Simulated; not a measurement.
# 1T-BiSBr monolayer in a perpendicular field

Wanted: the out-of-plane response of the 1T-BiSBr monolayer. A positive field points along +c.

Main program and level: unnamed code; plane-wave DFT, LDA, built-in PAW (set soft_1); PAW set soft_1, in the first sound run; inputs show where later runs differ.

## Step 1: The structure

The cell holds 3 atoms: 1 Br, 1 Bi and 1 S. Cell: a = 4.156 Å, b = 4.156 Å, c = 36.800 Å, α = 90.0°, β = 90.0°, γ = 120.0°. Vacuum lies along c.

Structure file:

```cif
data_structure
_symmetry_space_group_name_H-M 'P 1'
_symmetry_Int_Tables_number 1
_cell_length_a 4.1562
_cell_length_b 4.1562
_cell_length_c 36.8001
_cell_angle_alpha 90.000
_cell_angle_beta 90.000
_cell_angle_gamma 120.000
_cell_volume 550.53
loop_
_atom_site_label
_atom_site_type_symbol
_atom_site_fract_x
_atom_site_fract_y
_atom_site_fract_z
_atom_site_occupancy
Br1 Br 0.66667 0.33333 0.46060 1
Bi2 Bi 0.00000 0.00000 0.50528 1
S3 S 0.33333 0.66667 0.53940 1
```

## Step 2: Relaxation

The starting cell is a guess, so the in-plane lattice and the atoms are relaxed first, with the slab cut off from its images along the normal.

The input, input.yaml:

```yaml
crystal:
  lattice:
    - [4.15625, 0.0, 0.0]
    - [-2.078125, 3.5994180845, 0.0]
    - [0.0, 0.0, 36.8000743248]
  atoms:
    - { symbol: Br, position: [0.6666666667, 0.3333333333, 0.4605968958] }
    - { symbol: Bi, position: [0.0, 0.0, 0.5052766157] }
    - { symbol: S, position: [0.3333333333, 0.6666666667, 0.5394031042] }
  periodic: [true, true, false]
kpoints:
  mp_grid: { grid: [12, 12, 1] }
hamiltonian:
  xc: lda
  pseudopotentials: { kind: paw, paw: { folder: soft_1 }, xc_functional: pbe }
scf:
  occupations: { method: fermi_dirac, width: 0.05 }
  convergence: { dr2_threshold: 1.0e-09 }
relax:
  f_tol: 0.004
  max_steps: 90
  cell: {}
output:
  write_potential: true
  write_density: true
  volumetric_format: npy
```

Launch:

```sh
$ dft run input.yaml --threads 4 --pin off --max-ram 6144MiB --backend cpu --events-out ev --progress --plain --runs-dir out
```

Numbers of over 12 decimals in the logs are rounded to 6 here.

Log:

```text
Warning: relax.cell: scf.convergence.dr2_threshold = 1e-9 eV is looser than the 1.8027555014e-10 eV advised for a relaxation that steers and ends on the stress (1e-10 eV for each atom of the cell: 3, times the square of relax.cell.stress_2d_tol = 0.05 N/m over 12.9 Å (the atoms' height at the walk's start and 5 Å past either face), 3.876e-2 GPa, over a crystal's default 0.05). What an SCF threshold leaves in a stress goes as its square root, and in the free energy as the threshold itself, and one threshold admits the most on a small cell: [figures from the program's tests cut] Set scf.convergence.dr2_threshold to 1.8027555014e-10 eV or tighter. [rest of the remark cut]
Engine: dft, aarch64-unknown-linux-gnu
Pseudopotentials: kind: paw
Pseudopotential: Br, paw, valence charge 7, recommended cutoff 420 eV (normal), soft_1/Br.paw
Pseudopotential: Bi, paw, valence charge 15, recommended cutoff 420 eV (normal), soft_1/Bi.paw
Pseudopotential: S, paw, valence charge 6, recommended cutoff 420 eV (normal), soft_1/S.paw
Functional definition: SPW92
  exchange = slater_x
  correlation = pw_c
Crystal: 3 atoms, lattice volume = 550.532 Å³
Basis set: ecut = 420 eV, 10629 PW (Γ)
Bands: 18, of which v1, the nominal top of the filled ones, is band 14 counted from 1 (13 counted from 0)
Symmetry: 6 space group operations
Space group: P3m1 (ITA 156), of the structure as read, at distance tolerance 8.2e-5 Å
k-points: 19 of 144 (time reversal used)
Non-local potential: Br, projectors of the file, l = 0: 2, l = 1: 2, l = 2: 2
Non-local potential: Bi, projectors of the file, l = 0: 2, l = 1: 2, l = 2: 2, l = 3: 1
Non-local potential: S, projectors of the file, l = 0: 2, l = 1: 2, l = 2: 1
PAW form: soft (Blöchl's): semilocal exchange-correlation on the pseudo side does not see the compensation charge
PAW frozen core: Br, regenerated for the run's functional, and the local potential with it (the file was generated under x = pbe(κ = 0.804, μ = 0.219515), c = pbe(β = 0.066725))
PAW frozen core: Bi, regenerated for the run's functional, and the local potential with it (the file was generated under x = pbe(κ = 0.804, μ = 0.219515), c = pbe(β = 0.066725))
PAW frozen core: S, regenerated for the run's functional, and the local potential with it (the file was generated under x = pbe(κ = 0.804, μ = 0.219515), c = pbe(β = 0.066725))
PAW one-centre angular grid: Br, 110 points (default); XC on 64 Gauss nodes
PAW one-centre angular grid: Bi, 590 points (default); XC on 64 Gauss nodes
PAW one-centre angular grid: S, 110 points (default); XC on 64 Gauss nodes
Initial density: superposition of atomic densities (neutral atoms: chi_scale 0, normalization atom)
Initial wavefunctions: pseudopotential atomic-orbital guess
Functional: x = slater, c = lda
SCF iter   1: F=—  HF=-15653.170000 eV  |F-HF|=—  |Δ(HF+E_count)|=         —  Δρ=1.40e-2  dr2=2.79e0  ethr=3.10e-3  ⟨swp⟩=16.9  Hψ=3543  notcnv=0
preconditioner: auto → Resta (q_TF=auto, 1.661 Å⁻¹)  ε∞=1.4  [insulator: Δε(μ)=1.987 eV  Ē_g=10.102 eV  σ=0.050 eV  W_gap=1.00  n_scr=18 (ndim 8)  ℏωp=6.7 eV  f_vac=0.811  D(μ)=0.00/eV (n_scr^D=0)  ε∞_Penn≈1.4  vacuum switching on, ρ_ref=7.4e-3 e/Å³]
SCF iter   2: F=—  HF=-15652.907999 eV  |F-HF|=—  |Δ(HF+E_count)|=   2.62e-1  Δρ=1.09e-2  dr2=3.99e0  ethr=3.10e-3  ⟨swp⟩=6.1  Hψ=1176  notcnv=0
SCF iter   3: F=—  HF=-15652.568573 eV  |F-HF|=—  |Δ(HF+E_count)|=   3.39e-1  Δρ=5.22e-3  dr2=9.58e-1  ethr=3.10e-3  ⟨swp⟩=5.5  Hψ=1070  notcnv=0
SCF iter   4: F=—  HF=-15652.464343 eV  |F-HF|=—  |Δ(HF+E_count)|=   1.04e-1  Δρ=2.54e-3  dr2=9.34e-2  ethr=3.10e-3  ⟨swp⟩=2.7  Hψ=554  notcnv=0
SCF iter   5: F=—  HF=-15652.449308 eV  |F-HF|=—  |Δ(HF+E_count)|=   1.50e-2  Δρ=4.94e-4  dr2=1.79e-3  ethr=3.34e-4  ⟨swp⟩=4.2  Hψ=690  notcnv=0
SCF iter   6: F=—  HF=-15652.449921 eV  |F-HF|=—  |Δ(HF+E_count)|=   6.13e-4  Δρ=2.50e-4  dr2=1.10e-3  ethr=6.40e-6  ⟨swp⟩=3.1  Hψ=782  notcnv=0
SCF iter   7: F=—  HF=-15652.449762 eV  |F-HF|=—  |Δ(HF+E_count)|=   1.59e-4  Δρ=9.86e-5  dr2=7.22e-5  ethr=3.92e-6  ⟨swp⟩=2.1  Hψ=621  notcnv=0
SCF iter   8: F=—  HF=-15652.449738 eV  |F-HF|=—  |Δ(HF+E_count)|=   2.39e-5  Δρ=3.29e-5  dr2=1.87e-5  ethr=2.58e-7  ⟨swp⟩=3.4  Hψ=801  notcnv=0
SCF iter   9: F=—  HF=-15652.449735 eV  |F-HF|=—  |Δ(HF+E_count)|=   2.60e-6  Δρ=2.05e-5  dr2=7.22e-6  ethr=6.66e-8  ⟨swp⟩=1.6  Hψ=403  notcnv=0
SCF iter  10: F=—  HF=-15652.449737 eV  |F-HF|=—  |Δ(HF+E_count)|=   1.49e-6  Δρ=3.04e-6  dr2=1.68e-7  ethr=2.58e-8  ⟨swp⟩=2.7  Hψ=645  notcnv=0
SCF iter  11: F=—  HF=-15652.449559 eV  |F-HF|=—  |Δ(HF+E_count)|=   1.78e-4  Δρ=1.16e-6  dr2=1.19e-8  ethr=6.01e-10  ⟨swp⟩=3.0  Hψ=713  notcnv=0
SCF iter  12: F=-15652.449559 eV  HF=-15652.449559 eV  |F-HF|=8.73e-10  |Δ(HF+E_count)|=   2.90e-9  Δρ=2.86e-7  dr2=9.33e-10  ethr=3.57e-12  ⟨swp⟩=11.6  Hψ=3572  notcnv=0
SCF 1 converged in 12 iterations: F = -15652.449559 eV  dr2 = 9.33e-10
  greatest PAW one-centre occupation: 0.990 electrons in one spin orbital (limit 2), on the Bi atom at site 1 (counted from 0), in its partial waves of l = 2
relax step   1: F+E_penalty+E_count = -15652.44955914 eV  Δ(F+E_penalty+E_count) = +0.000e0 eV  max|allowed force component| = 9.960e-1 eV/Å  Δτ_max = 0.0000 Å  P = +0.203 N/m  Ω = 550.532 Å³  fix = [c, alpha, beta]  reactions: c +0.000 N/m  (12 SCF iters, accepted)
Crystal: 3 atoms, lattice volume = 545.001 Å³
Basis set: ecut = 420 eV, 10515 PW (Γ)
Initial density: handed on by an earlier stage of this run
Initial wavefunctions: those handed on with the density
iter 1 solved again at ethr=9.20e-4 eV; its pass at ethr=3.10e-3 eV (dr2=2.58e-1 eV) is discarded
SCF iter   1: F=—  HF=-15652.604592 eV  |F-HF|=—  |Δ(HF+E_count)|=         —  Δρ=2.49e-3  dr2=2.73e-1  ethr=9.20e-4  ⟨swp⟩=1.8  Hψ=2945  notcnv=0
eigensolver tolerance schedule calibrated: the retry pair's looser diagonalisation under-reported the residual by θ = 0.06 (0.11/decade); ethr = c·dr2/N_el runs at the constant in force after the calibration composes with the one it found (an armed cap, an earlier calibration), c = 8.9e-2
preconditioner: auto → Resta (q_TF=auto, 1.663 Å⁻¹)  ε∞=1.5  [insulator: Δε(μ)=1.436 eV  Ē_g=9.426 eV  σ=0.050 eV  W_gap=1.00  n_scr=18 (ndim 8)  ℏωp=6.7 eV  f_vac=0.805  D(μ)=0.00/eV (n_scr^D=0)  ε∞_Penn≈1.5  vacuum switching on, ρ_ref=6.4e-3 e/Å³]
SCF iter   2: F=—  HF=-15652.689088 eV  |F-HF|=—  |Δ(HF+E_count)|=   8.45e-2  Δρ=5.13e-3  dr2=1.23e0  ethr=8.64e-4  ⟨swp⟩=5.7  Hψ=1037  notcnv=0  recentre
SCF iter   3: F=—  HF=-15652.569438 eV  |F-HF|=—  |Δ(HF+E_count)|=   1.20e-1  Δρ=1.19e-3  dr2=3.18e-2  ethr=8.64e-4  ⟨swp⟩=5.2  Hψ=1015  notcnv=0
[...]
SCF iter   6: F=—  HF=-15652.602395 eV  |F-HF|=—  |Δ(HF+E_count)|=   2.51e-7  Δρ=1.99e-5  dr2=3.03e-6  ethr=2.66e-8  ⟨swp⟩=2.8  Hψ=715  notcnv=0
SCF iter   7: F=—  HF=-15652.602219 eV  |F-HF|=—  |Δ(HF+E_count)|=   1.75e-4  Δρ=6.22e-6  dr2=2.93e-7  ethr=1.08e-8  ⟨swp⟩=3.2  Hψ=668  notcnv=0
SCF iter   8: F=—  HF=-15652.602219 eV  |F-HF|=—  |Δ(HF+E_count)|=   1.38e-8  Δρ=1.11e-6  dr2=9.39e-9  ethr=1.05e-9  ⟨swp⟩=2.9  Hψ=726  notcnv=0
SCF iter   9: F=-15652.602219 eV  HF=-15652.602219 eV  |F-HF|=1.46e-11  |Δ(HF+E_count)|=   7.93e-8  Δρ=2.84e-7  dr2=4.46e-10  ethr=3.57e-12  ⟨swp⟩=10.5  Hψ=3189  notcnv=0
SCF 3 converged in 9 iterations: F = -15652.602219 eV  dr2 = 4.46e-10
relax step   3: F+E_penalty+E_count = -15652.60221927 eV  Δ(F+E_penalty+E_count) = -3.847e-2 eV  max|allowed force component| = 6.944e-2 eV/Å  Δτ_max = 0.0219 Å  P = -1.075 N/m  Ω = 529.025 Å³  energy of the carried Pulay correction = +4.339e-4 eV  fix = [c, alpha, beta]  reactions: c +0.000 N/m  (9 SCF iters, accepted)
[...]
relax step   4: F+E_penalty+E_count = -15652.62086881 eV  Δ(F+E_penalty+E_count) = -1.865e-2 eV  max|allowed force component| = 2.022e-2 eV/Å  Δτ_max = 0.0407 Å  P = +0.139 N/m  Ω = 505.296 Å³  energy of the carried Pulay correction = +9.332e-4 eV  fix = [c, alpha, beta]  reactions: c +0.000 N/m  (9 SCF iters, accepted)
[...]
relax step   5: F+E_penalty+E_count = -15652.62102103 eV  Δ(F+E_penalty+E_count) = -1.522e-4 eV  max|allowed force component| = 1.032e-2 eV/Å  Δτ_max = 0.0005 Å  P = -0.016 N/m  Ω = 507.240 Å³  energy of the carried Pulay correction = +8.914e-4 eV  fix = [c, alpha, beta]  reactions: c -0.000 N/m  (9 SCF iters, accepted)
[...]
relax step   6: F+E_penalty+E_count = -15652.62102635 eV  Δ(F+E_penalty+E_count) = -5.315e-6 eV  max|allowed force component| = 5.003e-3 eV/Å  Δτ_max = 0.0012 Å  P = +0.000 N/m  Ω = 507.252 Å³  energy of the carried Pulay correction = +8.912e-4 eV  fix = [c, alpha, beta]  reactions: c +0.000 N/m  (7 SCF iters, accepted)
[...]
relax step   7: F+E_penalty+E_count = -15652.62102956 eV  Δ(F+E_penalty+E_count) = -3.210e-6 eV  max|allowed force component| = 4.553e-5 eV/Å  Δτ_max = 0.0005 Å  P = -0.000 N/m  Ω = 507.171 Å³  energy of the carried Pulay correction = +8.929e-4 eV  fix = [c, alpha, beta]  reactions: c -0.000 N/m  (5 SCF iters, accepted)
Initial wavefunctions: pseudopotential atomic-orbital guess (no wavefunctions were taken with the density)
iter 1 solved again at ethr=2.35e-6 eV; its pass at ethr=3.10e-3 eV (dr2=6.58e-4 eV) is discarded
SCF iter   1: F=—  HF=-15652.620278 eV  |F-HF|=—  |Δ(HF+E_count)|=         —  Δρ=3.05e-5  dr2=6.06e-7  ethr=2.35e-6  ⟨swp⟩=4.9  Hψ=5082  notcnv=0
eigensolver tolerance schedule: the retry pair's looser diagonalisation over-reported the residual by 1084.78 of it (diagonalisation noise at 4.64 of the residual, at the tolerance the schedule requests for it); recorded, not acted on — ethr = c·dr2/N_el stays at c = 1.0e-1
SCF iter   2: F=—  HF=-15652.620263 eV  |F-HF|=—  |Δ(HF+E_count)|=   1.53e-5  Δρ=1.56e-5  dr2=2.35e-7  ethr=2.16e-9  ⟨swp⟩=4.7  Hψ=1071  notcnv=0
SCF iter   3: F=—  HF=-15652.620263 eV  |F-HF|=—  |Δ(HF+E_count)|=   1.69e-7  Δρ=6.24e-6  dr2=3.98e-7  ethr=8.38e-10  ⟨swp⟩=3.4  Hψ=700  notcnv=0
SCF iter   4: F=—  HF=-15652.620263 eV  |F-HF|=—  |Δ(HF+E_count)|=   3.72e-8  Δρ=3.39e-6  dr2=5.17e-7  ethr=8.38e-10  ⟨swp⟩=2.9  Hψ=576  notcnv=0
SCF iter   5: F=—  HF=-15652.620263 eV  |F-HF|=—  |Δ(HF+E_count)|=   4.67e-8  Δρ=1.41e-6  dr2=7.18e-8  ethr=8.38e-10  ⟨swp⟩=1.4  Hψ=358  notcnv=0
SCF iter   6: F=—  HF=-15652.620263 eV  |F-HF|=—  |Δ(HF+E_count)|=   6.80e-9  Δρ=4.36e-7  dr2=2.91e-9  ethr=2.56e-10  ⟨swp⟩=2.2  Hψ=482  notcnv=0
SCF iter   7: F=-15652.620263 eV  HF=-15652.620263 eV  |F-HF|=1.64e-11  |Δ(HF+E_count)|=  2.29e-10  Δρ=8.14e-8  dr2=3.38e-11  ethr=3.57e-12  ⟨swp⟩=13.7  Hψ=3485  notcnv=0
SCF 8 converged in 7 iterations: F = -15652.620263 eV  dr2 = 3.38e-11
relax step   8: F+E_penalty+E_count = -15652.62026321 eV  Δ(F+E_penalty+E_count) = +7.663e-4 eV  max|allowed force component| = 6.066e-5 eV/Å  Δτ_max = 0.0000 Å  P = -0.003 N/m  Ω = 507.171 Å³  fix = [c, alpha, beta]  reactions: c -0.000 N/m  stress off target by 3.00e-3 N/m on what of the cell is left free  SCF on the basis re-selected at this cell (its energy is not comparable with the rows above)  (7 SCF iters)
basis re-selected at this cell: Δ(F+E_penalty+E_count) = +7.663e-4 eV, ΔP = -0.003 N/m vs the last step (what re-selecting the basis moved, of the pressure what is left beyond the Pulay correction that the steps carried, after the strain that the cell walked since its last selection, with what the two solves' SCF thresholds leave and, on support functions, any second-order correction that the steps lacked; it is no measure of the basis error at this ecutwfc). The dense FFT grid was sized anew with the basis: this SCF ran on 27×27×250 points, the steps before it on 30×30×250, so part of this shift can come from that change (see relax.cell in the input reference). [rest of the remark cut]
WARN: The output density's exchange-correlation potential varies sharply where the density is thin. Do not read a vacuum level from v_tot or v_xc, or from such a field of the output density. On a cell that repeats whose density bears no net charge and no dipole along the vacuum's axis use v_es (v_loc + v_h of the components); under efield.dipole_correction with no amplitude use v_es + v_field, which holds any externa [...]
SCF converged after 7 iterations
Free energy (F): -15652.620263 eV
Harris-Foulkes:  -15652.620263 eV  (|F-HF|=1.64e-11)
Internal energy: -15652.620263 eV  (E = F + TS)
E sigma→0 (E₀):  -15652.620263 eV
Fermi energy:    -5.771881 eV
--- Per-component energies (eV) ---
  E_band       = -504.378851
  E_kinetic    = 489.940873
  E_local      = -41535.994273  (includes V_loc(G=0)·N_el)
  E_nonlocal   = 502.701648
  E_hartree    = 20336.880147
  E_xc         = -434.370280
  E_vxc        = -324.647778  (∫ρ·V_xc dr)
  E_paw        = -13153.136493  (= ΣΔE_a)
  E_vpaw       = -310.139653  (= ΣTr[D̂ρ^β])
  E_aug_tail   = 0.000206  (compensation charges beyond the density's cutoff)
  E_ewald      = 18141.003021
  E_core_change = 0.354888  (= ΣΔE_core)
  E_smearing   = -0.000000  (= −TS)
  E_closure    = 0.000000  (closes the sum)
  Σ components = -15652.620263   (vs F -15652.620263, Δ=0.00e0)
--- Forces (eV/Å), atoms counted from 1 ---
  atom   1  Br     0.00000000    -0.00000000     0.00013835
  atom   2  Bi     0.00000000    -0.00000000     0.00002286
  atom   3  S      0.00000000     0.00000000     0.00007187
  max |Σ_I F_I| component: 2.33e-4 eV/Å
--- 2D stress c σ (N/m, compression-positive) ---
       -0.003000       0.000000       0.000000
       -0.000000      -0.003000       0.000000
        0.000000       0.000000      -0.000000
  P = ½ c Tr σ = -0.0030 N/m
--- Band table (eV; the first three rows and the last of 19) ---
  k-point 0: bands = [... 10 lower, -8.1144, -7.6592, -7.6592, -7.1372, -4.9969, -3.5631, -3.5631, -0.6072]
  k-point 1: bands = [... 10 lower, -8.2561, -7.9164, -7.6437, -6.8799, -4.6969, -3.6423, -3.4453, -0.4506]
  k-point 2: bands = [... 10 lower, -8.5622, -8.0991, -7.6578, -6.7105, -4.3399, -3.4160, -3.1636, -0.2840]
  k-point 18: bands = [... 10 lower, -10.0839, -8.2568, -8.0347, -7.0469, -3.0633, -2.7111, -2.1275, 1.0767]
  the weakly bound empty levels are not read free of the cell's end (no_gap_told)
--- Relaxed structure (7 steps of the walk, 7 accepted, 1 SCFs on fresh bases) ---
  F+E_penalty+E_count = -15652.62026321 eV   max|allowed force component| = 6.066e-5 eV/Å   (the final SCF, on the basis selected at the relaxed cell)
  cell:  # Å, volume = 507.1711 Å³
    - [3.989216, -1.2362977963306221e-17, 0]
    - [-1.994608, 3.454763, 0]
    - [0, 0, 36.8000743248]
  atoms:
    - { symbol: Br, position: [0.666667, 0.333333, 0.454096] }
    - { symbol: Bi, position: [0, 0, 0.506490] }
    - { symbol: S, position: [0.333333, 0.666667, 0.544690] }
```

Wall time 36 s (4 threads of Arm Neoverse V2, shared host); peak memory 0.73 GiB; 2.3 min of CPU time.

Relaxation path:

```csv
step,energy less that of the first step (eV),largest force component (eV/Å),volume (Å³)
1,0.0000,0.9960,550.53
2,-0.1142,0.2179,545.00
3,-0.1527,0.0694,529.02
4,-0.1713,0.0202,505.30
5,-0.1715,0.0103,507.24
6,-0.1715,0.0050,507.25
7,-0.1715,0.0000,507.17
8*,-0.1707,0.0001,507.17
```

Relaxation steps marked * repeat the geometry before them on a plane-wave basis chosen anew for their cell, so energy and pressure can jump there.

The run keeps the 6 symmetry operations that it works with, so distortions that break them were not tested.

```csv
cell as run,before,after,change
a (Å),4.156,3.989,-4.0 %
b (Å),4.156,3.989,-4.0 %
```

The atoms that moved most (Å, along periodic axes as changes of fractional coordinates times the final cell, across vacuum about the mean position):

```csv
atom,dx,dy,dz,length
Br1,0.000,0.000,-0.239,0.239
S3,0.000,0.000,0.195,0.195
Bi2,0.000,0.000,0.045,0.045
```

Final coordinates:

```
Br Bi S
1.0
     3.98922    0.00000    0.00000
    -1.99461    3.45476    0.00000
     0.00000    0.00000   36.80007
Br Bi S
1 1 1
Direct
  0.66667 0.33333 0.45410
  0.00000 0.00000 0.50649
  0.33333 0.66667 0.54469
```

The lattice constant a goes from 4.156 to 3.989 Å.

(Continued in part 2 of 4.)

[Logs are printed without paths, hosts, clocks, repeated set-up lines and the standing remarks that a program may print on its own settings, such as how far it seeks lower states.]

[Hosts, paths, dates, database ids (printed as entryN), source tags and the programs' standing remarks are cut or masked in the printed files.]

[Maps of the electrostatic potential energy from the program leave out the sawtooth potential of an applied field or a dipole correction, so their vacuum need not be flat; planar profiles and work functions include it.]
